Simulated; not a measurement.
# Simulated STM of Al(110)-(1x2) missing row, part 2 of 3

Wanted: filled- and empty-state images of Al(110)-(1x2) missing row.

Plane-wave DFT, PBEsol, built-in PAW (the session's first sound run).

So far, work function, upper face (eV): step 2 (relaxation) 3.99.

### Step 3. Images and spectra

This step: plane-wave DFT, PBEsol, built-in PAW; Tersoff-Hamann images.

In the Tersoff-Hamann model the current follows the density of the states between the Fermi level and the bias, at the tip's place. That density is a faint tail, so the mesh is dense, empty bands are added and converged tightly, and narrow windows give the spectrum.

Contents of input.yaml:

```yaml
crystal:
  lattice:
    - [8.1, 0.0, 0.0]
    - [0.0, 2.8637824638, 0.0]
    - [0.0, 0.0, 22.7275649276]
  atoms:
    - { symbol: Al, position: [0.0, 0.0, 0.3739951916] }
    - { symbol: Al, position: [0.5, 0.0, 0.3739951916] }
    - { symbol: Al, position: [0.25, 0.5, 0.4369975958] }
    - { symbol: Al, position: [0.75, 0.5, 0.4369975958] }
    - { symbol: Al, position: [0.0, 0.0, 0.4973816968] }
    - { symbol: Al, position: [0.5, 0.0, 0.5019096658] }
    - { symbol: Al, position: [0.2562190961, 0.5, 0.5605822313] }
    - { symbol: Al, position: [0.7437809039, 0.5, 0.5605822313] }
    - { symbol: Al, position: [0.0, 0.0, 0.6174820451] }
kpoints:
  mp_grid: { grid: [8, 20, 1] }
hamiltonian:
  xc: pbesol
scf:
  occupations: { method: fermi_dirac, width: 0.05 }
  convergence: { dr2_threshold: 1.0e-09 }
  n_extra_bands: 20
efield:
  axis: 3
  dipole_correction: true
  ramp_position: 0.97
  ramp_width: 0.06
output:
  band_densities:
    - { e_range: [-0.05, 0] }
    - { e_range: [-0.4, 0] }
    - { e_range: [-1.2, 0] }
    - { e_range: [0, 0.05] }
    - { e_range: [0, 0.4] }
    - { e_range: [0, 1.2] }
    - { e_range: [-2.0, -1.8] }
    - { e_range: [-1.8, -1.6] }
    - { e_range: [-1.6, -1.4] }
    - { e_range: [-1.4, -1.2] }
    - { e_range: [-1.2, -1.0] }
    - { e_range: [-1.0, -0.8] }
    - { e_range: [-0.8, -0.6] }
    - { e_range: [-0.6, -0.4] }
    - { e_range: [-0.4, -0.2] }
    - { e_range: [-0.2, 0.0] }
    - { e_range: [0.0, 0.2] }
    - { e_range: [0.2, 0.4] }
    - { e_range: [0.4, 0.6] }
    - { e_range: [0.6, 0.8] }
    - { e_range: [0.8, 1.0] }
    - { e_range: [1.0, 1.2] }
    - { e_range: [1.2, 1.4] }
    - { e_range: [1.4, 1.6] }
    - { e_range: [1.6, 1.8] }
    - { e_range: [1.8, 2.0] }
  band_residual_tolerance: 0.0001
  dos: { projected: true, e_range: [-5, 4] }
  write_potential: true
  write_density: true
  volumetric_format: npy
```

On the command line:

```
$ dft run input.yaml --threads 2 --pin off --max-ram 3072MiB --backend cpu --events-out ev --progress --plain --runs-dir out
```

Numbers of over 12 decimals in the logs are rounded to 6 here.

The program printed:

```text
[...]
Crystal: 9 atoms, lattice volume = 527.203 Å³
Basis set: ecut = 420 eV, 10381 PW (Γ)
Bands: 34, of which v1, the nominal top of the filled ones, is band 14 counted from 1 (13 counted from 0)
Symmetry: 4 space group operations
[...]
k-points: 55 of 160
[...]
SCF iter   1: F=—  HF=-4717.671855 eV  |F-HF|=—  |Δ(HF+E_count)|=         —  Δρ=1.23e-3  dr2=4.13e-2  ethr=1.77e-3  p=-0.001 e·Å  D=-5.14e-4 V/Å  ΔV_dip=0.01 eV  dr2_dipole=5.35e-3  V_vac-E_F(+/−)=4.10/4.09 eV  ⟨swp⟩=8.7  Hψ=11730  notcnv=0  defer=318
[...]
SCF iter   8: F=-4717.671313 eV  HF=-4717.671313 eV  |F-HF|=2.85e-10  |Δ(HF+E_count)|=   4.89e-9  Δρ=1.02e-7  dr2=9.49e-11  ethr=3.70e-12  p=0.010 e·Å  D=3.46e-3 V/Å  ΔV_dip=-0.08 eV  dr2_dipole=4.70e-12  V_vac-E_F(+/−)=4.05/4.13 eV  ⟨swp⟩=23.9  Hψ=15556  notcnv=0
SCF 1 converged in 8 iterations: F = -4717.671313 eV  dr2 = 9.49e-11
[...]
SCF converged after 8 iterations
Free energy (F): -4717.671313 eV
[...]
Internal energy: -4717.645235 eV  (E = F + TS)
E sigma→0 (E₀):  -4717.658274 eV
Entropy (-TS):   -0.026078 eV (-2.898 meV/atom)
Fermi energy:    -0.664670 eV
Dipole field:    D = 0.003462 V/Å  (p = 0.010087 e·Å, saw-weighted, corrected)
Work function:   Φ+ = 4.0500 eV   Φ− = 4.1287 eV
[...]
--- Band table (eV; the first three rows and the last of 55) ---
  k-point 0: bands = [... 10 lower, -2.8080, -1.6270, -1.2274, -0.8209, -0.0863, -0.0041, 0.7963, 1.7822, ... 16 higher]
  k-point 1: bands = [... 10 lower, -2.7667, -1.5860, -1.1851, -0.7794, -0.0456, 0.0379, 0.8377, 1.8181, ... 16 higher]
  k-point 2: bands = [... 10 lower, -2.6429, -1.4650, -1.0583, -0.6552, 0.0749, 0.1634, 0.9608, 1.9169, ... 16 higher]
  k-point 54: bands = [... 10 lower, -1.7194, -1.6485, -1.5520, -1.2471, -0.8850, -0.8424, 0.0105, 0.5474, ... 16 higher]
--- Band densities, each state counted as filled ---
  window                                       electrons  max residual (eV)  cut levels
  e_range: [-0.05, 0]                           0.125000             1.3e-5           0
  e_range: [-0.4, 0]                            1.862500             1.3e-5           0
  e_range: [-1.2, 0]                            5.075000             1.3e-5           0
  e_range: [0, 0.05]                            0.075000             1.4e-5           0
  e_range: [0, 0.4]                             1.075000             4.7e-5           0
  e_range: [0, 1.2]                             5.225000             4.7e-5           0
  e_range: [-2, -1.8]                           0.850000             4.0e-6           0
  e_range: [-1.8, -1.6]                         0.900000             5.5e-6           0
  e_range: [-1.6, -1.4]                         0.550000             3.8e-6           0
  e_range: [-1.4, -1.2]                         0.475000             4.0e-6           0
  e_range: [-1.2, -1]                           0.737500             3.9e-6           0
  e_range: [-1, -0.8]                           0.750000             5.0e-6           0
  e_range: [-0.8, -0.6]                         0.950000             6.8e-6           0
  e_range: [-0.6, -0.4]                         0.775000             6.5e-6           0
  e_range: [-0.4, -0.2]                         0.987500             3.8e-6           0
  e_range: [-0.2, 0]                            0.875000             1.3e-5           0
  e_range: [0, 0.2]                             0.525000             3.3e-5           0
  e_range: [0.2, 0.4]                           0.550000             4.7e-5           0
  e_range: [0.4, 0.6]                           1.212500             4.6e-5           0
  e_range: [0.6, 0.8]                           0.962500             3.4e-5           0
  e_range: [0.8, 1]                             1.137500             3.5e-5           0
  e_range: [1, 1.2]                             0.837500             2.6e-5           0
  e_range: [1.2, 1.4]                           1.050000             3.3e-5           0
  e_range: [1.4, 1.6]                           1.075000             3.2e-5           0
  e_range: [1.6, 1.8]                           0.775000             3.5e-5           0
  e_range: [1.8, 2]                             1.125000             3.5e-5           0
```

Run time: 2.3 min. Hardware: 2 threads of Arm Neoverse N1, shared host; peak memory 1.4 GiB; 3.8 min of CPU time.

Numbers from this step:

```
energy at zero smearing        : -4717.6583 eV
work function, upper face      : 4.050 eV
work function, lower face      : 4.129 eV
dipole along the normal        : 0.01009 e·Å
decay constant at -0.05 V      : 1.108 Å⁻¹
decay constant at -0.4 V       : 1.182 Å⁻¹
decay constant at -1.2 V       : 1.183 Å⁻¹
decay constant at +0.05 V      : 1.347 Å⁻¹
decay constant at +0.4 V       : 1.232 Å⁻¹
decay constant at +1.2 V       : 0.9883 Å⁻¹
step between the vacuum levels : -0.07868 eV
```

Tip height over the top atom over a1 and a2. Constant current at the density 2.515e-05 e/Å^3, sample bias +0.4 V.

Values in Å, 12 rows by 16 columns, each cell a mean:
```
3.46 3.40 3.27 3.05 2.75 2.39 2.02 1.72 1.63 1.84 2.19 2.56 2.90 3.16 3.34 3.44
3.44 3.38 3.25 3.03 2.73 2.37 2.02 1.73 1.65 1.85 2.18 2.54 2.88 3.14 3.32 3.42
3.40 3.34 3.21 2.99 2.69 2.35 2.02 1.75 1.67 1.86 2.17 2.51 2.84 3.10 3.28 3.38
3.35 3.29 3.16 2.94 2.65 2.32 2.02 1.77 1.70 1.88 2.15 2.47 2.79 3.05 3.23 3.33
3.31 3.25 3.12 2.90 2.61 2.30 2.02 1.79 1.72 1.88 2.14 2.45 2.75 3.01 3.19 3.29
3.29 3.23 3.09 2.88 2.59 2.29 2.02 1.79 1.72 1.89 2.14 2.43 2.73 2.99 3.17 3.27
3.30 3.24 3.10 2.89 2.60 2.30 2.02 1.79 1.72 1.89 2.14 2.44 2.74 3.00 3.18 3.28
3.34 3.28 3.14 2.92 2.63 2.31 2.02 1.78 1.71 1.88 2.15 2.46 2.77 3.03 3.21 3.32
3.38 3.32 3.19 2.97 2.67 2.34 2.02 1.76 1.68 1.87 2.16 2.49 2.82 3.08 3.26 3.36
3.43 3.37 3.23 3.02 2.72 2.36 2.02 1.74 1.65 1.86 2.17 2.53 2.86 3.13 3.31 3.41
3.45 3.40 3.26 3.04 2.74 2.38 2.02 1.72 1.63 1.85 2.18 2.55 2.89 3.16 3.33 3.43
3.47 3.41 3.28 3.06 2.76 2.39 2.02 1.71 1.62 1.84 2.19 2.57 2.91 3.17 3.35 3.45
```
Columns: a1 from 0 to 0.967; rows upwards: a2 from 0 to 0.95.

Tip height over the top atom over a1 and a2. Constant current at the density 1.828e-07 e/Å^3, sample bias +0.4 V.

Ten even steps from '0' (4.08 Å) to '9' (5.34 Å):
```
999998776543210001234567789999
999998776543210001234567789999
999998776543210001234567789999
999988776543210001234567788999
999988766543110001134566788999
999988766542100000124566788999
999988765532100000123556788999
999988765432100000123456788999
999988765432100000123456788999
999988765432100000123456788999
999988765432100000123456788999
999988765432100000123456788999
999988765532100000123556788999
999988766542100000124566788999
999988766543110001134566788999
999988776543210001234567788999
999998776543210001234567789999
999998776543210001234567789999
999998776543210001234567789999
999998776543210001234567789999
```
Columns: a1 from 0 to 0.967; rows upwards: a2 from 0 to 0.95.

Tip height over the top atom over a1 and a2. Constant current at the density 8.746e-06 e/Å^3, sample bias +1.2 V.

Values in Å, 12 rows by 16 columns, each cell a mean:
```
5.30 5.27 5.19 5.07 4.92 4.73 4.54 4.39 4.35 4.45 4.63 4.82 4.99 5.13 5.23 5.29
5.30 5.26 5.19 5.07 4.92 4.73 4.54 4.39 4.35 4.45 4.63 4.82 4.99 5.13 5.23 5.28
5.29 5.26 5.19 5.07 4.91 4.73 4.54 4.39 4.35 4.45 4.62 4.82 4.99 5.13 5.23 5.28
5.29 5.26 5.18 5.06 4.91 4.72 4.53 4.39 4.35 4.45 4.62 4.81 4.98 5.12 5.22 5.28
5.29 5.25 5.18 5.06 4.91 4.72 4.53 4.39 4.35 4.45 4.62 4.81 4.98 5.12 5.22 5.27
5.28 5.25 5.18 5.06 4.90 4.72 4.53 4.39 4.35 4.45 4.62 4.81 4.98 5.12 5.22 5.27
5.28 5.25 5.18 5.06 4.90 4.72 4.53 4.39 4.35 4.45 4.62 4.81 4.98 5.12 5.22 5.27
5.29 5.25 5.18 5.06 4.91 4.72 4.53 4.39 4.35 4.45 4.62 4.81 4.98 5.12 5.22 5.28
5.29 5.26 5.18 5.07 4.91 4.73 4.54 4.39 4.35 4.45 4.62 4.81 4.99 5.13 5.22 5.28
5.30 5.26 5.19 5.07 4.91 4.73 4.54 4.39 4.35 4.45 4.63 4.82 4.99 5.13 5.23 5.28
5.30 5.27 5.19 5.07 4.92 4.73 4.54 4.39 4.35 4.45 4.63 4.82 4.99 5.13 5.23 5.29
5.30 5.27 5.19 5.07 4.92 4.73 4.54 4.39 4.35 4.45 4.63 4.82 5.00 5.13 5.23 5.29
```
Columns: a1 from 0 to 0.967; rows upwards: a2 from 0 to 0.95.

Tip height over the top atom over a1 and a2. Constant current at the density 1.680e-04 e/Å^3, sample bias -1.2 V.

Values in Å, 12 rows by 16 columns, each cell a mean:
```
3.48 3.41 3.23 2.93 2.49 2.06 1.84 1.72 1.69 1.77 1.92 2.24 2.71 3.09 3.33 3.46
3.48 3.40 3.22 2.92 2.48 2.06 1.85 1.74 1.71 1.78 1.93 2.23 2.69 3.08 3.32 3.45
3.47 3.39 3.21 2.90 2.46 2.07 1.86 1.75 1.72 1.80 1.94 2.23 2.68 3.06 3.31 3.44
3.45 3.38 3.19 2.88 2.45 2.07 1.88 1.77 1.74 1.82 1.95 2.22 2.66 3.05 3.29 3.42
3.44 3.37 3.18 2.87 2.43 2.07 1.89 1.78 1.75 1.83 1.96 2.22 2.64 3.03 3.28 3.41
3.44 3.36 3.18 2.86 2.43 2.08 1.90 1.79 1.76 1.83 1.97 2.21 2.64 3.03 3.28 3.41
3.44 3.36 3.18 2.86 2.43 2.07 1.90 1.78 1.75 1.83 1.96 2.22 2.64 3.03 3.28 3.41
3.45 3.37 3.19 2.88 2.44 2.07 1.89 1.77 1.74 1.82 1.96 2.22 2.65 3.04 3.29 3.42
3.46 3.38 3.20 2.89 2.46 2.07 1.87 1.76 1.73 1.81 1.95 2.22 2.67 3.06 3.30 3.43
3.47 3.40 3.22 2.91 2.47 2.06 1.86 1.74 1.71 1.79 1.93 2.23 2.69 3.07 3.32 3.45
3.48 3.41 3.23 2.93 2.48 2.06 1.84 1.73 1.70 1.77 1.92 2.24 2.70 3.09 3.33 3.46
3.49 3.41 3.24 2.93 2.49 2.06 1.84 1.72 1.69 1.77 1.92 2.24 2.71 3.09 3.33 3.46
```
Columns: a1 from 0 to 0.967; rows upwards: a2 from 0 to 0.95.

Density over a1 and a2. Constant height 5 Å over the top atom, sample bias +0.4 V.

Values in units of 1e-7 e/Å³, 12 rows by 16 columns, each cell a mean:
```
4.4 3.9 3.1 2.2 1.4 0.9 0.5 0.3 0.3 0.4 0.6 1.1 1.8 2.6 3.5 4.2
4.2 3.8 3.1 2.2 1.4 0.8 0.5 0.3 0.3 0.4 0.6 1.1 1.7 2.6 3.5 4.1
4.1 3.7 2.9 2.1 1.4 0.8 0.5 0.3 0.3 0.4 0.6 1.0 1.7 2.5 3.3 3.9
3.9 3.5 2.8 2.0 1.3 0.8 0.5 0.3 0.3 0.4 0.6 1.0 1.6 2.4 3.2 3.7
3.7 3.4 2.7 1.9 1.3 0.8 0.5 0.3 0.3 0.4 0.6 1.0 1.6 2.3 3.1 3.6
3.7 3.3 2.7 1.9 1.2 0.8 0.5 0.3 0.3 0.4 0.6 1.0 1.5 2.3 3.0 3.5
3.7 3.4 2.7 1.9 1.3 0.8 0.5 0.3 0.3 0.4 0.6 1.0 1.5 2.3 3.0 3.6
3.8 3.5 2.8 2.0 1.3 0.8 0.5 0.3 0.3 0.4 0.6 1.0 1.6 2.3 3.1 3.7
4.0 3.6 2.9 2.1 1.3 0.8 0.5 0.3 0.3 0.4 0.6 1.0 1.6 2.4 3.2 3.8
4.2 3.8 3.0 2.1 1.4 0.8 0.5 0.3 0.3 0.4 0.6 1.1 1.7 2.5 3.4 4.0
4.3 3.9 3.1 2.2 1.4 0.8 0.5 0.3 0.3 0.4 0.6 1.1 1.8 2.6 3.5 4.2
4.4 4.0 3.2 2.2 1.4 0.9 0.5 0.3 0.3 0.4 0.6 1.1 1.8 2.7 3.6 4.2
```
Columns: a1 from 0 to 0.967; rows upwards: a2 from 0 to 0.95.

Table of local density of states 4 A over the top atom by energy, zero at the Fermi level; values in e/(Å³ eV):

```csv
energy (eV),mean over the cell,over Al (atom 9)
-1.90,5.5e-6,1.4e-5
-1.70,7.0e-6,1.5e-5
-1.50,2.8e-6,6.8e-6
-1.30,3.5e-6,7.6e-6
-1.10,3.7e-6,8.7e-6
-0.90,5.1e-6,1.5e-5
-0.70,2.3e-5,6.8e-5
-0.50,2.0e-5,5.9e-5
-0.30,1.8e-5,5.5e-5
-0.10,1.1e-5,2.9e-5
-0.03,6.1e-6,1.7e-5
0.03,1.1e-6,4.2e-6
0.10,7.5e-6,2.1e-5
0.30,3.2e-6,9.7e-6
0.50,9.1e-5,2.0e-4
0.70,8.4e-5,1.8e-4
0.90,9.9e-5,2.1e-4
1.10,3.6e-5,7.5e-5
1.30,5.5e-5,1.2e-4
1.50,1.2e-4,2.1e-4
1.70,7.2e-5,1.4e-4
1.90,8.8e-5,1.7e-4
```

States from 0 to 0.05 eV. The planar mean of the window's density by height over the top atom:

```csv
height over the top atom (Å),planar mean of the window's density (e/Å³)
1.50,4.2e-5
1.75,2.3e-5
2.00,1.2e-5
2.25,6.2e-6
2.50,3.2e-6
2.75,1.6e-6
3.00,8.1e-7
3.25,4.1e-7
3.50,2.1e-7
3.75,1.1e-7
4.00,5.4e-8
4.25,2.8e-8
4.50,1.4e-8
4.75,7.3e-9
5.00,3.7e-9
5.25,1.9e-9
5.50,9.9e-10
5.75,5.1e-10
6.00,2.7e-10
6.25,1.4e-10
6.50,7.2e-11
6.75,3.7e-11
7.00,1.9e-11
```

Projected DOS per atom over height of the atomic layer and energy from the Fermi level. Layers: Al2 Al2 Al2 Al2 Al from below.

Ten even steps from '_' (0.233 states/eV) to '@' (0.738 states/eV), each cell a mean:
```
**++==****
%%==**++##
**----++**
**==--##++
##====++--
##====++##
##--::++##
%%==++++@@
##--::==%%
--....::::
**--::++**
##::::++++
--__....::
==..::::==
**----==**
++------**
----::--++
::::..::..
--::::----
__....____
....__..__
::::::::::
```
Columns: height of the atomic layer (Å) from 8.5 to 14.0 (not evenly spaced); rows upwards: energy from the Fermi level (eV) from -4.97 to 3.92.

Band density in the ca plane at fractional y = 0.000, with atoms of Al within 0.2 Å of it.

Ten steps, logarithmic in the rise over the least value, from '0' (0.00 × 1e-3 Å⁻³) to '9' (1.83 × 1e-3 Å⁻³), each cell a mean:
```
00000000123455336999985467888767887542100000
00000000123455557888887666778778886532100000
00000000123445667888778776556778775431000000
00000000112345567788888887755566654321000000
00000000012234567888999999875444443210000000
00000000011234567888999999986432221100000000
00000000001234567788888999987421110000000000
00000000001234567777778999986421000000000000
00000000001134567887788999986420000000000000
00000000000124557898987789986420000000000000
00000000000123446999997689986421000000000000
00000000000123456999997789986421000000000000
00000000000134567888888899986420000000000000
00000000001234677777778999986420000000000000
00000000001234567777788999987521000000000000
00000000001234567888889999986422211100000000
00000000011234567889999999976433332110000000
00000000012344567888888888765455543211000000
00000000112345667788888877655677765421000000
00000000123455667888887776667788876432100000
00000000123455446899986567788777887532100000
00000000123455335999986578898766887542100000
```
Columns run along c (16.0 Å, from fractional 0.13 to 0.84 of the cell), rows up along a (8.1 Å). Atoms in or near the plane, at fractional coordinates: Al at (0.37, 0.00), Al at (0.37, 0.50), Al at (0.50, 0.00), Al at (0.50, 0.50), Al at (0.62, 0.00).

Band density in the ca plane at fractional y = 0.000, with atoms of Al within 0.2 Å of it.

Values in units of 1e-2 Å⁻³, 12 rows by 16 columns, each cell a mean:
```
0.0 0.0 0.0 0.3 1.7 1.2 1.1 1.1 0.7 1.2 1.0 1.1 1.1 0.1 0.0 0.0
0.0 0.0 0.0 0.1 0.8 1.6 1.2 1.0 1.1 0.8 1.0 1.1 0.5 0.1 0.0 0.0
0.0 0.0 0.0 0.1 0.3 0.7 1.0 0.9 0.9 0.8 1.0 0.5 0.1 0.0 0.0 0.0
0.0 0.0 0.0 0.1 0.3 0.7 0.9 0.9 1.0 1.2 1.1 0.3 0.0 0.0 0.0 0.0
0.0 0.0 0.0 0.1 0.8 1.2 1.1 1.0 1.2 1.5 0.8 0.2 0.0 0.0 0.0 0.0
0.0 0.0 0.0 0.2 1.2 0.6 1.2 1.3 0.5 1.3 0.5 0.1 0.0 0.0 0.0 0.0
0.0 0.0 0.0 0.2 1.1 0.8 1.2 1.3 0.7 1.4 0.5 0.1 0.0 0.0 0.0 0.0
0.0 0.0 0.0 0.1 0.6 1.1 1.1 1.0 1.2 1.4 0.9 0.2 0.0 0.0 0.0 0.0
0.0 0.0 0.0 0.1 0.3 0.6 0.9 0.9 1.0 1.1 1.1 0.4 0.1 0.0 0.0 0.0
0.0 0.0 0.0 0.1 0.4 0.9 1.0 0.9 1.0 0.7 1.0 0.6 0.2 0.0 0.0 0.0
0.0 0.0 0.0 0.2 1.1 1.7 1.2 1.0 1.1 0.9 1.1 1.2 0.6 0.1 0.0 0.0
0.0 0.0 0.0 0.3 1.8 0.9 1.0 1.2 0.5 1.3 0.9 0.9 1.2 0.1 0.0 0.0
```
Columns run along c (16.0 Å, from fractional 0.13 to 0.84 of the cell), rows up along a (8.1 Å). Atoms in or near the plane, at fractional coordinates: Al at (0.37, 0.00), Al at (0.37, 0.50), Al at (0.50, 0.00), Al at (0.50, 0.50), Al at (0.62, 0.00).

(Continued in part 3 of 3.)

[Logs are printed without paths, hosts, clocks, repeated set-up lines and the standing remarks that a program may print on its own settings, such as how far it seeks lower states.]

[Hosts, paths, dates, database ids (printed as entryN), source tags and the programs' standing remarks are cut or masked in the printed files.]
